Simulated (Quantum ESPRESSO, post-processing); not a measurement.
# 2H-VSe2, 1 layer: parallel layout and speed, part 4 of 4

Aim: which layout of ranks, pools and threads brings 2H-VSe2, 1 layer to self-consistency fastest, and whether the result stays the same.

Quantum ESPRESSO 7.5; plane-wave DFT, PBE, GBRV ultrasoft pseudopotentials.

So far. Step 7 (Ground state: 1 rank, 1 pool, 4 threads a rank): Counted from each run's own zero (the Fermi level), the vacuum level differs from the first run's by +1 meV. Step 8 (SCF with pw.x: 2 ranks, 2 pools, 1 thread a rank): Counted from each run's own zero (the Fermi level), the vacuum level differs from the first run's by +2 meV.

### Step 9. Ground state: 1 rank, 1 pool, 1 thread a rank

c7.in

```
&control
  prefix = 'c7'
  outdir = './out'
  pseudo_dir = './pseudo'
  calculation = 'scf'
  tprnfor = .true.
/
&system
  ibrav = 0
  nat = 3
  ntyp = 2
  ecutwfc = 40
  ecutrho = 200
  occupations = 'smearing'
  smearing = 'fd'
  degauss = 0.004
  assume_isolated = 'esm'
  esm_bc = 'bc1'
  nspin = 2
  starting_magnetization(2) = 0.17
/
&electrons
  conv_thr = 1e-07
  mixing_beta = 0.4
  electron_maxstep = 120
  mixing_mode = 'local-TF'
/
ATOMIC_SPECIES
  Se  78.9710  se_pbe_v1.uspp.F.UPF
  V   50.9415  v_pbe_v1.4.uspp.F.UPF
CELL_PARAMETERS angstrom
  3.33000000000000 0.00000000000000 0.00000000000000
  -1.66500000000000 2.88386459460218 0.00000000000000
  0.00000000000000 0.00000000000000 20.49176688798093
ATOMIC_POSITIONS crystal
  Se  0.333333333333 0.666666666667 -0.085199263369
  V   0.000000000000 0.000000000000 0.000000000000
  Se  0.333333333333 0.666666666667 0.085199263369
K_POINTS automatic
  12 12 1 0 0 0
```

Started as:

```sh
OMP_NUM_THREADS=1 pw.x -nk 1 -in c7.in > c7.out
```

What it wrote:

```text
[banner, memory and clock lines left out]
Program PWSCF v.7.5 starts
[...]
Message from routine setup:
[...]
number of electrons       =        25.00
     number of Kohn-Sham states=           17
     kinetic-energy cutoff     =      40.0000  Ry
     charge density cutoff     =     200.0000  Ry
[...]
number of k points=    19  Fermi-Dirac smearing, width (Ry)=  0.0040
[...]
Dense  grid:    63385 G-vectors     FFT dimensions: (  30,  30, 180)
[...]
negative rho (up, down):  1.156E-03 8.381E-04
     Starting wfcs are   18 randomized atomic wfcs
[...]
negative rho (up, down):  8.191E-04 1.093E-03
[...]
estimated scf accuracy    <       0.11235404 Ry
     total magnetization       =     1.00 Bohr mag/cell
     absolute magnetization    =     1.84 Bohr mag/cell
[...]
negative rho (up, down):  3.137E-04 1.794E-03
[...]
estimated scf accuracy    <       0.06927687 Ry
     total magnetization       =     1.00 Bohr mag/cell
     absolute magnetization    =     1.76 Bohr mag/cell
[...]
negative rho (up, down):  3.009E-04 1.831E-03
[...]
estimated scf accuracy    <       0.01711673 Ry
     total magnetization       =     0.99 Bohr mag/cell
     absolute magnetization    =     1.57 Bohr mag/cell
[...]
negative rho (up, down):  5.038E-04 1.564E-03
[...]
estimated scf accuracy    <       0.00570964 Ry
     total magnetization       =     0.99 Bohr mag/cell
     absolute magnetization    =     1.54 Bohr mag/cell
[...]
negative rho (up, down):  6.093E-04 1.463E-03
[...]
estimated scf accuracy    <       0.00323708 Ry
     total magnetization       =     0.99 Bohr mag/cell
     absolute magnetization    =     1.57 Bohr mag/cell
[...]
negative rho (up, down):  6.118E-04 1.461E-03
[...]
estimated scf accuracy    <       0.00156706 Ry
     total magnetization       =     0.99 Bohr mag/cell
     absolute magnetization    =     1.49 Bohr mag/cell
[...]
negative rho (up, down):  5.084E-04 1.570E-03
[...]
estimated scf accuracy    <       0.00114707 Ry
     total magnetization       =     0.99 Bohr mag/cell
     absolute magnetization    =     1.48 Bohr mag/cell
[...]
negative rho (up, down):  1.208E-03 2.289E-03
[...]
estimated scf accuracy    <       0.00064182 Ry
     total magnetization       =     0.99 Bohr mag/cell
     absolute magnetization    =     1.50 Bohr mag/cell
[...]
negative rho (up, down):  5.433E-04 1.547E-03
[...]
estimated scf accuracy    <       0.00034225 Ry
     total magnetization       =     0.99 Bohr mag/cell
     absolute magnetization    =     1.47 Bohr mag/cell
[...]
negative rho (up, down):  1.684E-03 2.673E-03
[...]
estimated scf accuracy    <       0.00015646 Ry
     total magnetization       =     0.99 Bohr mag/cell
     absolute magnetization    =     1.49 Bohr mag/cell
[...]
negative rho (up, down):  1.458E-03 2.459E-03
[...]
estimated scf accuracy    <       0.00012491 Ry
     total magnetization       =     0.99 Bohr mag/cell
     absolute magnetization    =     1.49 Bohr mag/cell
[...]
negative rho (up, down):  7.825E-04 1.785E-03
[...]
estimated scf accuracy    <       0.00005452 Ry
     total magnetization       =     0.99 Bohr mag/cell
     absolute magnetization    =     1.49 Bohr mag/cell
[...]
negative rho (up, down):  8.113E-04 1.812E-03
[...]
estimated scf accuracy    <       0.00000671 Ry
     total magnetization       =     0.99 Bohr mag/cell
     absolute magnetization    =     1.49 Bohr mag/cell
[...]
negative rho (up, down):  7.634E-04 1.771E-03
[...]
estimated scf accuracy    <       0.00000298 Ry
     total magnetization       =     0.99 Bohr mag/cell
     absolute magnetization    =     1.49 Bohr mag/cell
[...]
negative rho (up, down):  7.374E-04 1.754E-03
[...]
estimated scf accuracy    <       0.00000108 Ry
     total magnetization       =     0.99 Bohr mag/cell
     absolute magnetization    =     1.49 Bohr mag/cell
[...]
negative rho (up, down):  7.372E-04 1.755E-03
[...]
the Fermi energy is    -5.2888 ev
!    total energy              =    -232.41759904 Ry
     estimated scf accuracy    <       0.00000004 Ry
     smearing contrib. (-TS)   =      -0.00020686 Ry
     internal energy E=F+TS    =    -232.41739219 Ry
[...]
one-electron contribution =     579.82413542 Ry
     hartree contribution      =    -293.24478448 Ry
     xc contribution           =     -78.90725134 Ry
     ewald contribution        =    -440.08949179 Ry
     total magnetization       =     0.99 Bohr mag/cell
     absolute magnetization    =     1.49 Bohr mag/cell
     convergence has been achieved in  16 iterations
     negative rho (up, down):  7.372E-04 1.755E-03
[...]
Total force =     0.090576     Total SCF correction =     0.000103
[...]
```

Elapsed: 93 s, on 1 MPI rank of Arm Neoverse V2, shared host; peak memory 0.35 GiB.

This step gave:

* Fermi energy: -5.289 eV
* vacuum line at the lower end of the cell, over the Fermi level: 5.289 eV
* vacuum line at the upper end of the cell, over the Fermi level: 5.289 eV

The program's own clock; routines nest. Time by routine:

| routine | wall time (s) | calls |
| --- | --- | --- |
| PWSCF | 92.6 | 1 |
| electrons | 89.41 | 1 |
| c_bands | 61.84 | 17 |
| cegterg | 58.24 | 646 |
| h_psi | 42.35 | 3499 |
| fftw | 34.83 | 77210 |
| vloc_psi | 33.78 | 3499 |
| sum_band | 17.53 | 17 |
| newd | 5.99 | 17 |
| calbec | 5.65 | 4297 |
| add_vuspsi | 4.27 | 3499 |
| s_psi | 4.17 | 3499 |
| h_psi:calbec | 4.12 | 3499 |
| mix_rho | 2.69 | 17 |

Counted from each run's own zero (the Fermi level), the vacuum level differs from the first run's by +0 meV.

### Step 10. The series side by side

All levels:

| level | vacuum level over the Fermi level (eV) | its change from the first (meV) | energy from the first (meV an atom) | SCF iterations | wall time (s) | peak memory (GiB) | CPU time (s) |
| --- | --- | --- | --- | --- | --- | --- | --- |
| 4 ranks, 4 pools, 1 thread a rank | 5.288 | 0 | 0 | 18 | 36.92 | 0.63 | 147.3 |
| 4 ranks, 2 pools, 1 thread a rank | 5.29 | 1.4 | 9.30e-4 | 17 | 32.59 | 0.54 | 130 |
| 4 ranks, 1 pool, 1 thread a rank | 5.289 | 1 | 7.94e-4 | 17 | 30.1 | 0.49 | 120 |
| 2 ranks, 2 pools, 2 threads a rank | 5.289 | 0.6 | 0.001678 | 18 | 173.9 | 0.4 | 423.7 |
| 2 ranks, 1 pool, 2 threads a rank | 5.29 | 1.8 | 0.001088 | 19 | 48.52 | 0.41 | 140 |
| 1 rank, 1 pool, 4 threads a rank | 5.289 | 0.9 | 0.001179 | 16 | 519.5 | 0.35 | 833.8 |
| 2 ranks, 2 pools, 1 thread a rank | 5.29 | 1.7 | 0.00102 | 18 | 59.19 | 0.45 | 118.2 |
| 1 rank, 1 pool, 1 thread a rank | 5.289 | 0.4 | 0.001111 | 16 | 93.06 | 0.35 | 93.03 |

### Step 11. By hand

Efficiency = (t₁ n₁)/(t₂ n₂) an iteration = (93.1/16 × 1) / (30.1/17 × 4) = 0.82.

### Step 12. What came out

| Quantity | Value |
| --- | --- |
| fastest | 4 ranks, 1 pool, 1 thread a rank: 30 s, 17 iterations |
| slowest that converged | 1 rank, 1 pool, 4 threads a rank: 8.7 min, 16 iterations |
| largest change of the vacuum level | 2 meV |

In words: The fastest choice is 4 ranks, 1 pool, 1 thread a rank: 30 s, 17 iterations. From 1 to 4 cores the time an iteration falls from 5.8 to 1.8 s, a parallel efficiency of 82 % by this measure and of 77 % in wall time; iterations differ in number and cost. On all 4 cores the layouts span 1.8 s (4 ranks, 1 pool, 1 thread a rank) to 32 s an iteration (1 rank, 1 pool, 4 threads a rank), and 0.35 to 0.63 GiB. Some layouts with several threads a rank ran hardly faster than one core, or slower; the cause (binding, or neighbours on the host) was not examined. The vacuum level agrees within 2 meV over all layouts, so the choice is one of cost and memory. Iteration counts run from 16 to 19 with the layout alone. The sheet is magnetic and may have a gap, in which case the Fermi level sits where the smearing puts it. The times come from a shared host and are rough. Peak memory is sampled during the run and can miss the peak. The geometry is as built, not relaxed.

[Logs are printed without paths, hosts, clocks, repeated set-up lines and the standing remarks that a program may print on its own settings, such as how far it seeks lower states.]

[Hosts, paths, dates, database ids (printed as entryN), source tags and the programs' standing remarks are cut or masked in the printed files.]

[Maps of the electrostatic potential energy from the unnamed code leave out the sawtooth potential of an applied field or a dipole correction, so their vacuum need not be flat; planar profiles and work functions include it.]
